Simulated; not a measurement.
Entries from a set of simulations; values are calculated unless marked as measured.

## I(V) of Rh(111) / 5.5 Å vacuum / Ru(0001)

The cell holds 24 atoms: 12 Rh and 12 Ru. Its edges and angles: a = 2.689 Å, b = 2.689 Å, c = 67.495 Å, α = 90.0°, β = 90.0°, γ = 120.0°. It derives from Rh and Ru. Regions: left lead, 12 atoms (12 Rh); right lead, 12 atoms (12 Ru). Vacuum lies along c.

| Quantity | Value |
| --- | --- |
| method | plane-wave DFT, PBE, PAW files; density and current solved under bias between two reservoirs (Landauer), atoms on ideal sites; PAW set soft_1 (and 1 further level or step) |
| program | unnamed code |
| settings of one run | cutoff 420 eV, 8×8×1 k-mesh, Fermi-Dirac occupations, smearing width 0.1 eV, left face Rh(111), right face Ru(0001), gap 5.5 A, plane to plane, PAW set soft 1 |
| cost | 1 run, 16 min in all on 4 threads of Arm Neoverse V1, shared host (the runs of this entry) |
| notes | The program’s warnings: xc potential rough in thin density. |
| conductance at 0 V | 3.6e13 S/m² |
| current density at -1 V | -4.17e13 A/m² |
| current density at -0.5 V | -2.31e13 A/m² |
| current density at 0.5 V | 1.97e13 A/m² |
| current density at 1 V | 3.77e13 A/m² |
| voltage drop at 1 V | 0.982 V |

The junction passes 3.8e13 A/m² at 1 V and has a conductance of 3.6e13 S/m² at 0 V. With 0.029 G0 per surface cell the junction is in the tunnelling regime.

[Hosts, paths, dates, database ids (printed as entryN), source tags and the programs' standing remarks are cut or masked in the printed files.]
